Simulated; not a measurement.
## PtCl2 (1T sheet): how robust is the cRPA U?

Aim: hold the target of a cRPA run on PtCl2 (1T sheet) and move one thing at a time.

Calculated with an electronic-structure code; constrained RPA on LDA, plane waves, PAW.

## (1) The structure

The cell holds 3 atoms: 1 Pt and 2 Cl. Its edges and angles: a = 3.621 Å, b = 3.621 Å, c = 30.182 Å, α = 90.0°, β = 90.0°, γ = 120.0°. Vacuum lies along c.

The structure was relaxed with LDA. The structure was generated from a model, not taken from a measurement. The runs that relaxed it are not among those shown. The program's search for lower electronic states was switched off, so nothing shows that the state found is the lowest. Spin-orbit coupling is left out unless a step names it. The default PAW set here is soft_2. Its files were made with PBE. The Coulomb interaction is cut off across the vacuum.

## (2) Base: Pt eg, bands v1 to c1, 6×6×1 mesh, medium accuracy

Constrained RPA screens the interaction with every transition except those inside the target bands, which a later many-body model would treat itself.

input.yaml

```yaml
crystal:
  lattice:
    - [2.56076915, 0.0, -2.56076915]
    - [-2.56076915, 2.56076915, 0.0]
    - [17.42582784, 17.42582784, 17.42582784]
  atoms:
    - { symbol: Pt, position: [0.0, 0.0, 0.3179203343] }
    - { symbol: Cl, position: [0.3333333333, 0.6666666667, 0.3608011477] }
    - { symbol: Cl, position: [0.6666666667, 0.3333333333, 0.2750395209] }
  periodic: [true, true, false]
kpoints:
  mp_grid: { grid: [6, 6, 1] }
hamiltonian:
  xc: lda
scf:
  occupations: { method: gaussian, width: 0.08 }
  n_extra_bands: 19
  max_iter: 150
  lower_state_search: "off"
output:
  crpa:
    kmesh: [6, 6, 1]
    target_bands: [v1, c1]
    projections: [{ species: Pt, l: d, shell: 5, orbitals: [dz2, dx2-y2] }]
  local_orbitals:
    kmesh: [12, 12, 1]
    orbitals: [{ species: Pt, l: d, shell: 5, orbitals: [dz2, dx2-y2] }]
    window: { bands: [v1, c1] }
    seedname: lo
```

On the command line:

```
> dft run input.yaml --threads 8 --pin off --max-ram 14745MiB --backend cpu --events-out ev --progress --plain --runs-dir out
```

Numbers of over 12 decimals in the logs are rounded to 6 here.

Log:

```text
scf.n_extra_bands = 19 over 16 filled bands (N_el = 32.0): the run solves 35 bands
Engine: dft, x86_64-unknown-linux-gnu
Pseudopotentials: kind: paw
Pseudopotential: Pt, paw, valence charge 18, recommended cutoff 420 eV (normal), Pt.paw
Pseudopotential: Cl, paw, valence charge 7, recommended cutoff 420 eV (normal), Cl.paw
Functional definition: SPW92
  exchange = slater_x
  correlation = pw_c
Crystal: 3 atoms, lattice volume = 342.812 Å³
Basis set: ecut = 420 eV, 6617 PW (Γ)
Bands: 35, of which v1, the nominal top of the filled ones, is band 16 counted from 1 (15 counted from 0)
Symmetry: 12 space group operations
Space group: P-3m1 (ITA 164), of the structure as read, at distance tolerance 7.0e-5 Å
k-points: 7 of 36
Non-local potential: Pt, projectors of the file, l = 0: 3, l = 1: 2, l = 2: 2, l = 3: 1
Non-local potential: Cl, projectors of the file, l = 0: 2, l = 1: 2, l = 2: 2
PAW form: soft (Blöchl's): semilocal exchange-correlation on the pseudo side does not see the compensation charge
PAW frozen core: Pt, regenerated for the run's functional, and the local potential with it (the file was generated under x = pbe(κ = 0.804, μ = 0.219515), c = pbe(β = 0.066725))
PAW frozen core: Cl, regenerated for the run's functional, and the local potential with it (the file was generated under x = pbe(κ = 0.804, μ = 0.219515), c = pbe(β = 0.066725))
PAW one-centre angular grid: Pt, 590 points (default); XC on 64 Gauss nodes
PAW one-centre angular grid: Cl, 110 points (default); XC on 64 Gauss nodes
Initial density: superposition of atomic densities (neutral atoms: chi_scale 0, normalization atom), corrected by the library's trained network
Initial wavefunctions: pseudopotential atomic-orbital guess
Functional: x = slater, c = lda
SCF iter   1: F=—  HF=-14332.852769 eV  |F-HF|=—  |Δ(HF+E_count)|=         —  Δρ=4.13e-3  dr2=4.57e-2  ethr=1.77e-3  ⟨swp⟩=10.6  Hψ=1821  notcnv=0  defer=57
preconditioner: auto → LDOS  [insulator: Δε(μ)=0.229 eV  Ē_g=14.219 eV  σ=0.080 eV  W_gap=0.68  n_scr=16 (ndim 8)  ℏωp=9.8 eV  f_vac=0.798  D(μ)=5.44/eV (n_scr^D=16)  ε∞_Penn≈1.5  β→1.0]
SCF iter   2: F=—  HF=-14332.840943 eV  |F-HF|=—  |Δ(HF+E_count)|=   1.18e-2  Δρ=1.22e-3  dr2=1.07e-2  ethr=1.43e-4  ⟨swp⟩=3.9  Hψ=541  notcnv=0  defer=83
SCF iter   3: F=—  HF=-14332.840208 eV  |F-HF|=—  |Δ(HF+E_count)|=   7.35e-4  Δρ=1.10e-3  dr2=4.77e-3  ethr=3.34e-5  ⟨swp⟩=2.9  Hψ=328  notcnv=0  defer=83
SCF iter   4: F=—  HF=-14332.839234 eV  |F-HF|=—  |Δ(HF+E_count)|=   9.73e-4  Δρ=5.44e-4  dr2=1.95e-3  ethr=1.49e-5  ⟨swp⟩=3.3  Hψ=306  notcnv=0  defer=83
SCF iter   5: F=—  HF=-14332.839114 eV  |F-HF|=—  |Δ(HF+E_count)|=   1.20e-4  Δρ=3.71e-4  dr2=6.93e-4  ethr=6.10e-6  ⟨swp⟩=2.1  Hψ=271  notcnv=0  defer=83
[...]
SCF iter   9: F=-14332.839153 eV  HF=-14332.839153 eV  |F-HF|=7.26e-9  |Δ(HF+E_count)|=   4.83e-8  Δρ=2.02e-6  dr2=9.70e-9  ethr=3.13e-10  ⟨swp⟩=19.4  Hψ=2125  notcnv=0
SCF 1 converged in 9 iterations: F = -14332.839153 eV  dr2 = 9.70e-9
[...]
NSCF: frozen V_eff on 22 k-points
NSCF: frozen V_eff on 7 k-points
[...]
cRPA screening: q 1/36
cRPA screening: q 2/36
cRPA screening: q 8/36 (q-point 3)
cRPA screening: q 14/36 (q-point 4)
cRPA screening: q 17/36 (q-point 8)
cRPA screening: q 23/36 (q-point 9)
cRPA screening: q 35/36 (q-point 15)
SCF converged after 9 iterations
Free energy (F): -14332.839153 eV
Harris-Foulkes:  -14332.839153 eV  (|F-HF|=7.26e-9)
Internal energy: -14332.821458 eV  (E = F + TS)
E sigma→0 (E₀):  -14332.830306 eV
Entropy (-TS):   -0.017695 eV (-5.898 meV/atom)
Fermi energy:    -5.323759 eV
--- Per-component energies (eV) ---
  E_band       = -831.735103
  E_kinetic    = 960.422729
  E_local      = -54968.455093  (includes V_loc(G=0)·N_el)
  E_nonlocal   = 270.475247
  E_hartree    = 26869.896633
  E_xc         = -469.785581
  E_vxc        = -542.463700  (∫ρ·V_xc dr)
  E_paw        = -10428.531248  (= ΣΔE_a)
  E_vpaw       = -291.500094  (= ΣTr[D̂ρ^β])
  E_aug_tail   = 0.000392  (compensation charges beyond the density's cutoff)
  E_ewald      = 23432.310610
  E_core_change = 0.844853  (= ΣΔE_core)
  E_smearing   = -0.017695  (= −TS)
  E_closure    = -0.000000  (closes the sum)
  Σ components = -14332.839153   (vs F -14332.839153, Δ=0.00e0)
--- Band table (eV; the first three rows and the last of 7) ---
  k-point 0: bands = [... 12 lower, -8.3865, -8.3865, -7.4317, -4.9223, -4.9223, -2.7764, -1.1643, -0.4129, ... 15 higher]
  k-point 1: bands = [... 12 lower, -8.1621, -7.7470, -7.0950, -5.5066, -5.0915, -1.9588, -0.3736, 0.0808, ... 15 higher]
  k-point 2: bands = [... 12 lower, -8.2140, -7.5451, -7.2033, -5.4279, -5.1044, -1.5211, -0.2346, 0.9938, ... 15 higher]
  k-point 6: bands = [... 12 lower, -8.0074, -7.2835, -7.2835, -5.3546, -5.3546, -1.0071, 1.9199, 1.9199, ... 15 higher]
  the weakly bound empty levels are not read free of the cell's end (no_gap_told)
--- cRPA (band scheme, projected local orbitals): target bands 16..17 (1-based), 2 Wannier function(s), 6×6×1 mesh, 34 bands' worth read of 39 solved, ecut_chi 136.0 eV, v(q+G=0) probe_charge, pair densities all_electron ---
  bands read: the sum over 34 bands ends inside a degenerate multiplet in 2 slots, whose members it reads at an even weight; the widest, k=14: bands 34 to 35 (counted from 1) at 1/2 each
  χ-basis size per q: N_G = 1212..1262
  window electrons = 2.0000, filled by tetrahedron_uncorrected; constrained ε̄⁻¹(q = 0, 0) head = 0.664147; min gauge Gram eig = 0.4277
  Kanamori averages over each shell's own Wannier functions (sites counted from 0, functions from 1):
    Site 0, 5D, 2 of 5 d orbitals (Wannier functions 1, 2; wannier90's mr 1, 4):
      screened: U = 2.9143 eV, U' = 2.4164 eV, J = 0.2490 eV
      screened, to within: U = 8.6e-3 eV, U' = 8.6e-3 eV, J = 3.5e-4 eV
      bare: V = 9.2199 eV, V' = 8.3083 eV, J = 0.4558 eV
  Hermiticity witness max|P − P†| over intra, direct and exchange elements: 4.44e-15 eV (screened), 3.15e-17 eV (bare)
  Reality witness max|Im| over intra, direct and exchange elements: 1.88e-16 eV (screened), 5.51e-17 eV (bare)
```

The job ended after 35 s (8 threads of Intel Xeon Platinum 8559C (Emerald Rapids), shared host; peak memory 2.7 GiB).

Reading the cycles: dr2 is the Hartree energy of the density residual (eV), the measure of convergence; HF is the Harris–Foulkes estimate of the energy, which meets the free energy F at convergence.

Numbers from this step:

```yaml
u: 2.914 eV
u_prime_inter_orbital: 2.416 eV
j: 0.2490 eV
bare_v: 9.220 eV
bare_j: 0.4558 eV
stated_bound_on_u: 0.008548 eV
u_over_bare_v: 0.3161
electrons_in_the_window: 2.000
head_of_the_constrained_inverse_dielectric_matrix: 0.6641
least_eigenvalue_of_the_projection_s_overlap: 0.4277
target_functions: 2
bands_in_the_sums: 34
r_m_s_miss_of_the_model_bands: 1.08e-4 eV
width_of_the_target_bands: 0.7115 eV
weight_of_the_projected_orbitals_in_the_window: 0.5297
```

On the Pt eg shell, screening brings the on-site interaction from 9.2 eV down to U = 2.91 eV.

## (3) Changed: 9×9×1 mesh

Changes to input.yaml since step 2:

```diff
@@ -21,9 +21,4 @@
   crpa:
-    kmesh: [6, 6, 1]
+    kmesh: [9, 9, 1]
     target_bands: [v1, c1]
     projections: [{ species: Pt, l: d, shell: 5, orbitals: [dz2, dx2-y2] }]
-  local_orbitals:
-    kmesh: [12, 12, 1]
-    orbitals: [{ species: Pt, l: d, shell: 5, orbitals: [dz2, dx2-y2] }]
-    window: { bands: [v1, c1] }
-    seedname: lo
```

Log:

```text
[...]
Crystal: 3 atoms, lattice volume = 342.812 Å³
Basis set: ecut = 420 eV, 6617 PW (Γ)
Bands: 35, of which v1, the nominal top of the filled ones, is band 16 counted from 1 (15 counted from 0)
Symmetry: 12 space group operations
[...]
k-points: 7 of 36
[...]
SCF iter   1: F=—  HF=-14332.852769 eV  |F-HF|=—  |Δ(HF+E_count)|=         —  Δρ=4.13e-3  dr2=4.57e-2  ethr=1.77e-3  ⟨swp⟩=10.6  Hψ=1821  notcnv=0  defer=57
[...]
SCF iter   9: F=-14332.839153 eV  HF=-14332.839153 eV  |F-HF|=7.26e-9  |Δ(HF+E_count)|=   4.83e-8  Δρ=2.02e-6  dr2=9.70e-9  ethr=3.13e-10  ⟨swp⟩=19.4  Hψ=2125  notcnv=0
SCF 1 converged in 9 iterations: F = -14332.839153 eV  dr2 = 9.70e-9
[...]
NSCF: frozen V_eff on 12 k-points
[...]
cRPA screening: q 1/81
cRPA screening: q 2/81
cRPA screening: q 8/81 (q-point 3)
cRPA screening: q 14/81 (q-point 4)
cRPA screening: q 20/81 (q-point 5)
[...]
Internal energy: -14332.821458 eV  (E = F + TS)
E sigma→0 (E₀):  -14332.830306 eV
Entropy (-TS):   -0.017695 eV (-5.898 meV/atom)
Fermi energy:    -5.323759 eV
[...]
--- Band table (eV; the first three rows and the last of 7) ---
  k-point 0: bands = [... 12 lower, -8.3865, -8.3865, -7.4317, -4.9223, -4.9223, -2.7764, -1.1643, -0.4129, ... 15 higher]
  k-point 1: bands = [... 12 lower, -8.1621, -7.7470, -7.0950, -5.5066, -5.0915, -1.9588, -0.3736, 0.0808, ... 15 higher]
  k-point 2: bands = [... 12 lower, -8.2140, -7.5451, -7.2033, -5.4279, -5.1044, -1.5211, -0.2346, 0.9938, ... 15 higher]
  k-point 6: bands = [... 12 lower, -8.0074, -7.2835, -7.2835, -5.3546, -5.3546, -1.0071, 1.9199, 1.9199, ... 15 higher]
  the weakly bound empty levels are not read free of the cell's end (no_gap_told)
[...]
χ-basis size per q: N_G = 1208..1268
[...]
Site 0, 5D, 2 of 5 d orbitals (Wannier functions 1, 2; wannier90's mr 1, 4):
      screened: U = 2.9178 eV, U' = 2.4201 eV, J = 0.2488 eV
      screened, to within: U = 6.7e-3 eV, U' = 6.7e-3 eV, J = 3.2e-4 eV
      bare: V = 9.1977 eV, V' = 8.2864 eV, J = 0.4556 eV
[...]
[key lines of the parts left out:]
SCF converged after 9 iterations
Free energy (F): -14332.839153 eV
```

Run time: 92 s. Hardware: 8 threads; peak memory 2.9 GiB.

This step gave:

- U: 2.918 eV
- U prime (inter-orbital): 2.420 eV
- J: 0.2488 eV
- bare V: 9.198 eV
- bare J: 0.4556 eV
- stated bound on U: 0.006682 eV
- U over bare V: 0.3172
- electrons in the window: 2.000
- head of the constrained inverse dielectric matrix: 0.6868
- least eigenvalue of the projection's overlap: 0.4277
- target functions: 2
- bands in the sums: 34
- width of the target bands: 0.7115 eV
- weight of the projected orbitals in the window: 0.5297

On the Pt eg shell, screening brings the on-site interaction from 9.2 eV down to U = 2.92 eV.

## (4) Changed: 3×3×1 mesh

Changes to input.yaml since step 3:

```diff
@@ -21,3 +21,3 @@
   crpa:
-    kmesh: [9, 9, 1]
+    kmesh: [3, 3, 1]
     target_bands: [v1, c1]
```

Log:

```text
[...]
Crystal: 3 atoms, lattice volume = 342.812 Å³
Basis set: ecut = 420 eV, 6617 PW (Γ)
Bands: 35, of which v1, the nominal top of the filled ones, is band 16 counted from 1 (15 counted from 0)
Symmetry: 12 space group operations
[...]
k-points: 7 of 36
[...]
the weakly bound empty levels are not read free of the cell's end (no_gap_told)
[...]
χ-basis size per q: N_G = 1212..1251
[...]
Site 0, 5D, 2 of 5 d orbitals (Wannier functions 1, 2; wannier90's mr 1, 4):
      screened: U = 2.9525 eV, U' = 2.4473 eV, J = 0.2526 eV
      screened, to within: U = 9.0e-3 eV, U' = 9.0e-3 eV, J = 3.8e-4 eV
      bare: V = 9.4273 eV, V' = 8.5104 eV, J = 0.4585 eV
[...]
[key lines of the parts left out:]
SCF converged after 9 iterations
Free energy (F): -14332.839153 eV
Fermi energy:    -5.323759 eV
```

The job ended after 9.5 s (8 threads; peak memory 2.6 GiB; 62 s of CPU time).

This step gave:

| Quantity | Value |
| --- | --- |
| U | 2.952 eV |
| U prime (inter-orbital) | 2.447 eV |
| J | 0.2526 eV |
| bare V | 9.427 eV |
| bare J | 0.4585 eV |
| stated bound on U | 0.008951 eV |
| U over bare V | 0.3132 |
| electrons in the window | 2.000 |
| head of the constrained inverse dielectric matrix | 0.6292 |
| least eigenvalue of the projection's overlap | 0.4277 |
| target functions | 2 |
| bands in the sums | 34 |
| width of the target bands | 0.7115 eV |
| weight of the projected orbitals in the window | 0.5297 |

On the Pt eg shell, screening brings the on-site interaction from 9.4 eV down to U = 2.95 eV.

## (5) Changed: sums over states on smooth products

Changes to input.yaml since step 4:

```diff
@@ -21,4 +21,8 @@
   crpa:
-    kmesh: [3, 3, 1]
+    kmesh: [6, 6, 1]
     target_bands: [v1, c1]
     projections: [{ species: Pt, l: d, shell: 5, orbitals: [dz2, dx2-y2] }]
+    accuracy: sum_over_states
+    pair_densities: pseudo
+    n_empty_bands: 32
+    ecut_chi: 136
```

Log:

```text
[...]
Crystal: 3 atoms, lattice volume = 342.812 Å³
Basis set: ecut = 420 eV, 6617 PW (Γ)
Bands: 35, of which v1, the nominal top of the filled ones, is band 16 counted from 1 (15 counted from 0)
Symmetry: 12 space group operations
[...]
k-points: 7 of 36
[...]
χ-basis size per q: N_G = 1212..1262
[...]
U and J over all bands: no bound (output.crpa.accuracy: sum_over_states); those below are of the sums over the bands read on the sphere of ecut_chi alone
[...]
Site 0, 5D, 2 of 5 d orbitals (Wannier functions 1, 2; wannier90's mr 1, 4):
      screened: U = 3.1453 eV, U' = 2.5273 eV, J = 0.3090 eV
      bare: V = 9.2199 eV, V' = 8.3083 eV, J = 0.4558 eV
[...]
[key lines of the parts left out:]
SCF converged after 9 iterations
Free energy (F): -14332.839153 eV
Fermi energy:    -5.323759 eV
```

Elapsed: 4.2 s, on 8 threads; peak memory 0.88 GiB; 26 s of CPU time.

This variant gives U = 3.15 eV against 2.91 eV. It is a finite sum over empty states with no bound on its error and stays out of the table below.

[end of part 1 of 2]

[Paths, hosts, dates, memory and timing lines, banners, echoed tables and standing remarks are left out of the program output.]

[Logs are printed without paths, hosts, clocks, repeated set-up lines and the standing remarks that a program may print on its own settings, such as how far it seeks lower states.]

[Runs of the session that timed out or met a known fault of the program may be left out.]

[Hosts, paths, dates, database ids (printed as entryN), source tags and the programs' standing remarks are cut or masked in the printed files.]
